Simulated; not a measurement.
**Simulated STM of W(100)-(3x1)-I, hollow site**

The cell holds 16 atoms: 15 W and 1 I. Cell: a = 9.480 Å, b = 3.160 Å, c = 25.425 Å, α = 90.0°, β = 90.0°, γ = 90.0°. Vacuum lies along c.

```
method                                                                : plane-wave DFT, PBE-D3(BJ), built-in PAW; Tersoff-Hamann images (and 3 further levels or steps)
program                                                               : unnamed code
settings of one run                                                   : cutoff 420 eV, 8×20×1 k-mesh, Fermi-Dirac occupations, smearing width 0.05 eV, surface W(100)-(3x1)-I, hollow site, biases (-0.2, -0.7, -1.5, 0.2, 0.7, 1.5) V, heights (2.5, 4) Å, PAW set soft 2
cost                                                                  : 6 runs, 19 min in all on 4 threads of Intel Xeon Platinum 8259CL at 2.50GHz (Skylake/Cascade Lake), shared host (the runs of this entry)
notes                                                                 : The program’s warnings: xc potential rough in thin density. The in-plane cell was held at the value typed in, not relaxed. Spin-orbit coupling is left out, which matters for the bands of elements this heavy.
work function                                                         : 3.74 eV
filled states, sample bias -0.2 V, setpoint the mean density at 2.5 Å : corrugation 1.0 Å, highest 1.6 Å off the nearest upper atom (I)
filled states, sample bias -0.2 V, setpoint the mean density at 4 Å   : corrugation 0.81 Å, highest 1.6 Å off the nearest upper atom (I)
filled states, sample bias -0.7 V, setpoint the mean density at 2.5 Å : corrugation 1.1 Å, highest 1.6 Å off the nearest upper atom (I)
filled states, sample bias -0.7 V, setpoint the mean density at 4 Å   : corrugation 0.84 Å, highest 1.6 Å off the nearest upper atom (I)
filled states, sample bias -1.5 V, setpoint the mean density at 2.5 Å : corrugation 1.3 Å, highest over I
filled states, sample bias -1.5 V, setpoint the mean density at 4 Å   : corrugation 1.0 Å, highest 1.6 Å off the nearest upper atom (I)
empty states, sample bias +0.2 V, setpoint the mean density at 2.5 Å  : corrugation 1.2 Å, highest over I
empty states, sample bias +0.2 V, setpoint the mean density at 4 Å    : corrugation 1.1 Å, highest over I
empty states, sample bias +0.7 V, setpoint the mean density at 2.5 Å  : corrugation 1.3 Å, highest over I
empty states, sample bias +0.7 V, setpoint the mean density at 4 Å    : corrugation 0.97 Å, highest over I
empty states, sample bias +1.5 V, setpoint the mean density at 2.5 Å  : corrugation 1.3 Å, highest over I
empty states, sample bias +1.5 V, setpoint the mean density at 4 Å    : corrugation 0.76 Å, highest over I
```

The bright spots lie over a site between the upper atoms or, by bias and height, over I in the filled states and over I in the empty states, with corrugations from 0.76 to 1.3 Å. Between 3 and 5 Å the density falls as exp(−2κz) with κ from 0.96 to 1.19 Å⁻¹, so the current drops by a factor of 6.8 to 11 per ångström.

[Logs are printed without paths, hosts, clocks, repeated set-up lines and the standing remarks that a program may print on its own settings, such as how far it seeks lower states.]

[Hosts, paths, dates, database ids (printed as entryN), source tags and the programs' standing remarks are cut or masked in the printed files.]
